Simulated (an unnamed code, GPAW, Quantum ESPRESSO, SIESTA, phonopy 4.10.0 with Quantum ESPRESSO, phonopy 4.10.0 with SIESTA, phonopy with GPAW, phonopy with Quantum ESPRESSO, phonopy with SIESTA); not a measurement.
## LiZrBr3 (Pm-3m): zone-centre modes from displaced atoms

Wanted: relaxed cell and Γ modes of LiZrBr3 (Pm-3m), from more than one program.

Method: DFT LDA, scalar-relativistic, plane waves, PseudoDojo norm-conserving pseudopotentials (first level), in Quantum ESPRESSO 7.5.

Report form: the programs' logs are mostly left out.

The structure was built from a prototype and need not be the compound's stable phase.

## 1. The structure

The structure is cubic, space group Pm-3m (No. 221). Conventional cell: a = 5.013 Å, b = 5.013 Å, c = 5.013 Å, α = 90.00°, β = 90.00°, γ = 90.00°. Li has 12 Br at 3.54 Å nearest. Nearest to Zr lie 6 Br at 2.51 Å. Nearest to Br lie 2 Zr at 2.51 Å. Farther neighbours and most contacts between anions are not listed.

## 2. A probe with smearing

A cheap run with smearing and empty bands tells whether the crystal has a gap, which sets the smearing width and the k meshes later on.

This step: DFT LDA, scalar-relativistic, plane waves, PAW; PAW set soft_1 (unnamed code).

input.yaml

```yaml
crystal:
  lattice:
    - [5.01297, 0.0, 0.0]
    - [0.0, 5.01297, 0.0]
    - [0.0, 0.0, 5.01297]
  atoms:
    - { symbol: Li, position: [0.0, 0.0, 0.0] }
    - { symbol: Zr, position: [0.5, 0.5, 0.5] }
    - { symbol: Br, position: [0.5, 0.0, 0.5] }
    - { symbol: Br, position: [0.5, 0.5, 0.0] }
    - { symbol: Br, position: [0.0, 0.5, 0.5] }
kpoints:
  mp_grid: { grid: [4, 4, 4] }
hamiltonian:
  xc: lda
  pseudopotentials: { kind: paw, paw: { folder: soft_1 }, xc_functional: pbe }
scf:
  occupations: { method: gaussian, width: 0.1 }
output:
  forces: true
  stress: true
  eigenvalues: true
```

Launch:

```sh
$ dft run input.yaml --threads 4 --pin off --max-ram 9216MiB --backend cpu --events-out ev --progress --plain --runs-dir out
```

It took 0.73 s on 4 threads of Arm Neoverse V2, shared host; peak memory 0.37 GiB.

Worked out from the results:

| Item | Value |
| --- | --- |
| pressure | 8.337 GPa |
| volume per atom | 25.20 Å³ |
| gap on the k-mesh | 0 eV |

No gap opens on this mesh, so smearing is kept; the start stands at 8.3 GPa.

## 3. Relaxing the cell, Quantum ESPRESSO LDA

A level has its own equilibrium cell, which is sought here; levels that aren't relaxed below take the first one's cell. Plane waves with PseudoDojo NC potentials: the basis doesn't move with the atoms and converges with the cutoff.

This step: DFT LDA, scalar-relativistic, plane waves, PseudoDojo norm-conserving pseudopotentials (Quantum ESPRESSO 7.5).

relax.py

```python
import os
import numpy as np
from ase.io import read, write
from ase.calculators.espresso import Espresso, EspressoProfile
from ase.constraints import FixSymmetry
from ase.optimize import BFGS
from ase.filters import FrechetCellFilter

def calculator(label):
    return Espresso(profile=EspressoProfile(command='mpirun -n 4 pw.x -nk 4', pseudo_dir=os.path.abspath('pseudo')), directory=label,
                    pseudopotentials={'Li': 'Li.upf', 'Zr': 'Zr.upf', 'Br': 'Br.upf'}, kpts=(8, 8, 8),
                    input_data=dict(ecutwfc=77.0, ecutrho=308.0, occupations='smearing', smearing='fd', degauss=0.00735, conv_thr=1e-10,
                                    mixing_beta=0.7, electron_maxstep=200, tprnfor=True, tstress=True, disk_io='none'))

atoms = read('POSCAR')
atoms.set_constraint(FixSymmetry(atoms, symprec=1e-3))
atoms.calc = calculator('relax')
opt = BFGS(FrechetCellFilter(atoms), trajectory='relax.traj')
if not opt.run(fmax=0.002, steps=80):
    raise RuntimeError('relaxation not converged')
print('cell', atoms.cell.cellpar().round(4), 'volume per atom', round(atoms.get_volume() / len(atoms), 4))
```

POSCAR

```
Li Zr Br
 1.0000000000000000
     5.0129700000000001    0.0000000000000000    0.0000000000000000
     0.0000000000000000    5.0129700000000001    0.0000000000000000
     0.0000000000000000    0.0000000000000000    5.0129700000000001
 Li  Zr  Br 
   1   1   3
Direct
  0.0000000000000000  0.0000000000000000  0.0000000000000000
  0.5000000000000000  0.5000000000000000  0.5000000000000000
  0.5000000000000000  0.0000000000000000  0.5000000000000000
  0.5000000000000000  0.5000000000000000  0.0000000000000000
  0.0000000000000000  0.5000000000000000  0.5000000000000000
```

Launch:

```sh
$ python relax.py
```

Hardware: 4 MPI ranks.

Step by step:

```csv
step,energy less that of the first step (eV),volume (Å³)
1,0.0000,125.98
2,-0.0622,127.31
3,-0.3743,140.99
4,-0.3809,143.20
5,-0.3810,143.59
```

```csv
"conventional cell, symmetrised",before,after,change
a (Å),5.013,5.236,+4.5 %
b (Å),5.013,5.236,+4.5 %
c (Å),5.013,5.236,+4.5 %
volume (Å³/atom),25.20,28.72,+14.0 %
```

The relaxed structure:

```cif
data_structure
_symmetry_space_group_name_H-M 'P 1'
_symmetry_Int_Tables_number 1
_cell_length_a 5.2365
_cell_length_b 5.2365
_cell_length_c 5.2365
_cell_angle_alpha 90.000
_cell_angle_beta 90.000
_cell_angle_gamma 90.000
_cell_volume 143.59
loop_
_atom_site_label
_atom_site_type_symbol
_atom_site_fract_x
_atom_site_fract_y
_atom_site_fract_z
_atom_site_occupancy
Li1 Li 0.00000 0.00000 0.00000 1
Zr2 Zr 0.50000 0.50000 0.50000 1
Br3 Br 0.50000 0.00000 0.50000 1
Br4 Br 0.50000 0.50000 0.00000 1
Br5 Br 0.00000 0.50000 0.50000 1
```

Worked out from the results:

| Item | Value |
| --- | --- |
| volume per atom | 28.72 Å³ |

The cutoff is raised for this step, since the stress converges more slowly than the forces and a low one would shrink the cell.

## 4. Forces on displaced atoms, Quantum ESPRESSO LDA (own cell)

At the zone centre all cells move alike, so single atoms of the unit cell are moved, by 0.01 Å along the few directions that symmetry leaves unlike.

forces.py

```python
import os
import numpy as np
from ase.io import read, write
from ase.calculators.espresso import Espresso, EspressoProfile
from glob import glob

def calculator(label):
    return Espresso(profile=EspressoProfile(command='mpirun -n 4 pw.x -nk 4', pseudo_dir=os.path.abspath('pseudo')), directory=label,
                    pseudopotentials={'Li': 'Li.upf', 'Zr': 'Zr.upf', 'Br': 'Br.upf'}, kpts=(8, 8, 8),
                    input_data=dict(ecutwfc=66.0, ecutrho=264.0, occupations='smearing', smearing='fd', degauss=0.00735, conv_thr=1e-10,
                                    mixing_beta=0.7, electron_maxstep=200, tprnfor=True, tstress=False, disk_io='none'))

forces = []
for name in sorted(glob('POSCAR-*')):
    atoms = read(name, format='vasp')
    atoms.calc = calculator(name.replace('POSCAR', 'disp'))
    forces.append(atoms.get_forces())
    print(name, 'energy', round(atoms.get_potential_energy(), 6), 'eV  largest force', round(float(abs(forces[-1]).max()), 5), 'eV/A', flush=True)
np.save('forces.npy', np.array(forces))
```

POSCAR

```
Li Zr Br
 1.0000000000000000
     5.2364914999999996    0.0000000000000000    0.0000000000000000
     0.0000000000000000    5.2364914999999996    0.0000000000000000
     0.0000000000000000    0.0000000000000000    5.2364914999999996
 Li  Zr  Br 
   1   1   3
Direct
  0.0000000000000000  0.0000000000000000  0.0000000000000000
  0.5000000000000000  0.5000000000000000  0.5000000000000000
  0.5000000000000000  0.0000000000000000  0.5000000000000000
  0.5000000000000000  0.5000000000000000  0.0000000000000000
  0.0000000000000000  0.5000000000000000  0.5000000000000000
```

displace.py

```python
import phonopy
from phonopy.interface.calculator import read_crystal_structure, write_supercells_with_displacements

cell, info = read_crystal_structure('POSCAR', interface_mode='vasp')
ph = phonopy.Phonopy(cell, supercell_matrix=[1, 1, 1], primitive_matrix='P')
ph.generate_displacements(distance=0.01)
write_supercells_with_displacements('vasp', ph.supercell, ph.supercells_with_displacements)
ph.save('phonopy_disp.yaml')
print(len(ph.supercells_with_displacements), 'displaced supercells of', len(ph.supercell), 'atoms')
```

Launch:

```sh
$ python displace.py
$ python forces.py
```

Hardware: 4 MPI ranks.

The largest force components lie between 0.0059 and 0.11 eV/Å.

## 5. From forces to phonons, Quantum ESPRESSO LDA (own cell)

Forces over shifts give the constants, symmetry fills in the rest, and the drift of the forces is removed so that the acoustic modes vanish at Γ.

phonons.py

```python
import numpy as np
import phonopy

ph = phonopy.load('phonopy_disp.yaml', produce_fc=False, is_nac=False)
f = np.load('forces.npy')
ph.forces = f - f.mean(axis=1, keepdims=True)
ph.produce_force_constants()
ph.symmetrize_force_constants()
ph.run_qpoints([[0, 0, 0]])
print('THz', np.round(ph.qpoints.frequencies[0], 3))
ph.set_irreps([0, 0, 0], degeneracy_tolerance=0.05)
ph.show_irreps()
```

Launch:

```sh
$ python phonons.py
```

Worked out from the results:

| Property | Result |
| --- | --- |
| highest optical zone-centre mode (no LO-TO term) | 265.6 cm⁻¹ |
| lowest optical zone-centre mode | -154.2 cm⁻¹ |

No LO-TO term; unit eigenvectors of the mass-weighted matrix. The modes at Γ (shares of kinetic energy by element, %) (negative means imaginary):

```csv
mode,frequency (cm⁻¹),symmetry,Li %,Zr %,Br %
1,-154.2,T1u,97,0,3
2,-154.2,T1u,97,0,3
3,-154.2,T1u,97,0,3
4,0.0,T1u,2,27,71
5,0.0,T1u,2,27,71
6,0.0,T1u,2,27,71
7,37.9,T2u,0,0,100
8,37.9,T2u,0,0,100
9,37.9,T2u,0,0,100
10,83.8,T1u,1,29,71
11,83.8,T1u,1,29,71
12,83.8,T1u,1,29,71
13,265.6,T1u,0,44,56
14,265.6,T1u,0,44,56
15,265.6,T1u,0,44,56
```

Displacements in mode 3 (-154.2 cm⁻¹), the largest set to 1:
```
Li1  0.00 -0.07  1.00
Zr2  0.00  0.00 -0.01
Br3  0.00  0.00 -0.04
Br4  0.00  0.00 -0.01
Br5  0.00  0.00 -0.04
```

Displacements in mode 10 (83.8 cm⁻¹), the largest set to 1:
```
Li1  0.00  0.24 -0.63
Zr2  0.00 -0.39  1.00
Br3  0.00 -0.35 -1.00
Br4  0.00  0.39  0.91
Br5  0.00  0.39 -1.00
```

The lowest optical mode at Γ is imaginary, 154i cm⁻¹.

## 6. Relaxing the cell, SIESTA LDA DZP

A level has its own equilibrium cell, which is sought here; levels that aren't relaxed below take the first one's cell. Strictly confined atomic orbitals (DZP) keep the basis small; forces then carry an error of the basis and a ripple from the real-space grid.

This step: DFT LDA, numerical atomic orbitals (DZP), PseudoDojo norm-conserving pseudopotentials converted to PSML (SIESTA 5.4.2).

relax.py

```python
import os
import numpy as np
from ase.io import read, write
from ase.units import Rydberg
from ase.calculators.siesta import Siesta
from ase.calculators.siesta.parameters import Species
from ase.constraints import FixSymmetry
from ase.optimize import BFGS
from ase.filters import FrechetCellFilter

def calculator(label):
    return Siesta(label='siesta', directory=label, command='mpirun -n 4 siesta < PREFIX.fdf > PREFIX.out', xc='PW92', basis_set='DZP',
                  energy_shift=0.02 * Rydberg, mesh_cutoff=800 * Rydberg, spin='non-polarized', pseudo_path=os.path.abspath('pseudo'), symlink_pseudos=True,
                  species=[Species(symbol=e, basis_set='DZP', pseudopotential=e + '.psml') for e in ['Li', 'Zr', 'Br']],
                  fdf_arguments={'kgrid.MonkhorstPack': ['8 0 0 0.0', '0 8 0 0.0', '0 0 8 0.0'], 'SCF.DM.Tolerance': 1e-6, 'MaxSCFIterations': 200, 'SCF.MustConverge': True,
                                 'ElectronicTemperature': '0.1 eV', 'SCF.Mixer.Weight': 0.2, 'SCF.Mixer.History': 8, 'Diag.ParallelOverK': True, 'PAO.Polarization.NonPerturbative': True,
                                 'Grid.CellSampling': ['0.5 0.5 0.0', '0.5 0.0 0.5', '0.0 0.5 0.5']})

atoms = read('POSCAR')
atoms.set_constraint(FixSymmetry(atoms, symprec=1e-3))
atoms.calc = calculator('relax')
opt = BFGS(FrechetCellFilter(atoms), trajectory='relax.traj')
if not opt.run(fmax=0.002, steps=80):
    raise RuntimeError('relaxation not converged')
print('cell', atoms.cell.cellpar().round(4), 'volume per atom', round(atoms.get_volume() / len(atoms), 4))
```

POSCAR is that of step 4.

Launch:

```sh
$ python relax.py
```

Hardware: 4 MPI ranks.

Relaxation path:

```csv
step,energy less that of the first step (eV),volume (Å³)
1,0.0000,143.59
2,-0.0123,142.92
3,-0.0776,135.21
4,-0.0781,135.82
```

```csv
"conventional cell, symmetrised",before,after,change
a (Å),5.236,5.140,-1.8 %
b (Å),5.236,5.140,-1.8 %
c (Å),5.236,5.140,-1.8 %
volume (Å³/atom),28.72,27.16,-5.4 %
```

Final coordinates:

```cif
data_structure
_symmetry_space_group_name_H-M 'P 1'
_symmetry_Int_Tables_number 1
_cell_length_a 5.1403
_cell_length_b 5.1403
_cell_length_c 5.1403
_cell_angle_alpha 90.000
_cell_angle_beta 90.000
_cell_angle_gamma 90.000
_cell_volume 135.82
loop_
_atom_site_label
_atom_site_type_symbol
_atom_site_fract_x
_atom_site_fract_y
_atom_site_fract_z
_atom_site_occupancy
Li1 Li 0.00000 0.00000 0.00000 1
Zr2 Zr 0.50000 0.50000 0.50000 1
Br3 Br 0.50000 0.00000 0.50000 1
Br4 Br 0.50000 0.50000 0.00000 1
Br5 Br 0.00000 0.50000 0.50000 1
```

Numbers from this step:

```
volume per atom : 27.16 Å³
```

Its volume is 5.4 % below that of the first level, more than one functional should allow: the basis or the potentials of one of the two are at fault.

## 7. Displaced cells, SIESTA LDA DZP (own cell)

forces.py

```python
import os
import numpy as np
from ase.io import read, write
from ase.units import Rydberg
from ase.calculators.siesta import Siesta
from ase.calculators.siesta.parameters import Species
from glob import glob

def calculator(label):
    return Siesta(label='siesta', directory=label, command='mpirun -n 4 siesta < PREFIX.fdf > PREFIX.out', xc='PW92', basis_set='DZP',
                  energy_shift=0.02 * Rydberg, mesh_cutoff=800 * Rydberg, spin='non-polarized', pseudo_path=os.path.abspath('pseudo'), symlink_pseudos=True,
                  species=[Species(symbol=e, basis_set='DZP', pseudopotential=e + '.psml') for e in ['Li', 'Zr', 'Br']],
                  fdf_arguments={'kgrid.MonkhorstPack': ['8 0 0 0.0', '0 8 0 0.0', '0 0 8 0.0'], 'SCF.DM.Tolerance': 1e-6, 'MaxSCFIterations': 200, 'SCF.MustConverge': True,
                                 'ElectronicTemperature': '0.1 eV', 'SCF.Mixer.Weight': 0.2, 'SCF.Mixer.History': 8, 'Diag.ParallelOverK': True, 'PAO.Polarization.NonPerturbative': True,
                                 'Grid.CellSampling': ['0.5 0.5 0.0', '0.5 0.0 0.5', '0.0 0.5 0.5']})

forces = []
for name in sorted(glob('POSCAR-*')):
    atoms = read(name, format='vasp')
    atoms.calc = calculator(name.replace('POSCAR', 'disp'))
    forces.append(atoms.get_forces())
    print(name, 'energy', round(atoms.get_potential_energy(), 6), 'eV  largest force', round(float(abs(forces[-1]).max()), 5), 'eV/A', flush=True)
np.save('forces.npy', np.array(forces))
```

POSCAR

```
Li Zr Br
 1.0000000000000000
     5.1402909000000010    0.0000000000000000    0.0000000000000000
     0.0000000000000000    5.1402909000000010    0.0000000000000000
     0.0000000000000000    0.0000000000000000    5.1402909000000010
 Li  Zr  Br 
   1   1   3
Direct
  0.0000000000000000  0.0000000000000000  0.0000000000000000
  0.5000000000000000  0.5000000000000000  0.5000000000000000
  0.5000000000000000  0.0000000000000000  0.5000000000000000
  0.5000000000000000  0.5000000000000000  0.0000000000000000
  0.0000000000000000  0.5000000000000000  0.5000000000000000
```

displace.py is that of step 4.

Launch:

```sh
$ python displace.py
$ python forces.py
```

Hardware: 4 MPI ranks.

Numbers from this step:

- net force left over, by displaced cell: 1.00e-4, 1.00e-4, 3.50e-4 eV/Å

The largest force components lie between 0.0062 and 0.14 eV/Å.

## 8. Force constants by phonopy, SIESTA LDA DZP (own cell)

phonons.py is that of step 5.

Launch:

```sh
$ python phonons.py
```

Worked out from the results:

```yaml
highest_optical_zone_centre_mode_no_lo_to_term: 302.2 cm⁻¹
lowest_optical_zone_centre_mode: -160.5 cm⁻¹
```

No LO-TO term; unit eigenvectors of the mass-weighted matrix. Modes at Γ, with each element's share of the kinetic energy (negative means imaginary):

```csv
mode,frequency (cm⁻¹),symmetry,Li %,Zr %,Br %
1,-160.5,T1u,95,0,5
2,-160.5,T1u,95,0,5
3,-160.5,T1u,95,0,5
4,-4.5,T2u,0,0,100
5,-4.5,T2u,0,0,100
6,-4.5,T2u,0,0,100
7,0.0,T1u,2,27,71
8,0.0,T1u,2,27,71
9,0.0,T1u,2,27,71
10,75.0,T1u,3,30,67
11,75.0,T1u,3,30,67
12,75.0,T1u,3,30,67
13,302.2,T1u,0,43,57
14,302.2,T1u,0,43,57
15,302.2,T1u,0,43,57
```

Displacements in mode 1 (-160.5 cm⁻¹), the largest set to 1:
```
Li1  0.00  0.41  1.00
Zr2  0.00  0.00  0.01
Br3  0.00  0.00 -0.05
Br4  0.00 -0.02  0.00
Br5  0.00 -0.02 -0.05
```

Displacements in mode 14 (302.2 cm⁻¹), the largest set to 1:
```
Li1  0.00  0.00  0.03
Zr2  0.00 -0.11 -0.82
Br3  0.00  0.14 -0.03
Br4  0.00  0.00  1.00
Br5  0.00  0.00 -0.03
```

The highest optical mode goes from 266 cm⁻¹ in the first level to 302 cm⁻¹, in a cell 5.4 % smaller, which alone would push it that way.

## 9. Side by side: Quantum ESPRESSO LDA PseudoDojo 66 (own cell) and SIESTA LDA DZP (own cell)

Both runs label their modes, so like is set beside like.

Worked out from the results:

| Quantity | Value |
| --- | --- |
| root-mean-square difference | 28.51 cm⁻¹ |
| largest difference | 42.4 cm⁻¹ |

Optical modes, paired by symmetry label. Frequencies side by side, by row:

```csv
q (reciprocal lattice),mode,Quantum ESPRESSO LDA PseudoDojo 66 (own cell) (cm⁻¹),SIESTA LDA DZP (own cell) (cm⁻¹)
0 0 0,1,-154.2,-160.5
0 0 0,2,-154.2,-160.5
0 0 0,3,-154.2,-160.5
0 0 0,7,37.88,-4.52
0 0 0,8,37.88,-4.52
0 0 0,9,37.88,-4.52
0 0 0,10,83.82,75.05
0 0 0,11,83.82,75.05
0 0 0,12,83.82,75.05
0 0 0,13,265.6,302.2
0 0 0,14,265.6,302.2
0 0 0,15,265.6,302.2
```

The largest difference on the solved modes is 42.4 cm⁻¹, 16 % of the first level's highest frequency, on a mode that goes from 38 to 5i cm⁻¹.

[end of part 1 of 2]

[Host names and launcher messages were left out of these logs when they were recorded.]

[Logs are printed without paths, hosts, clocks, repeated set-up lines and the standing remarks that a program may print on its own settings, such as how far it seeks lower states.]

[Hosts, paths, dates, database ids (printed as entryN), source tags and the programs' standing remarks are cut or masked in the printed files.]
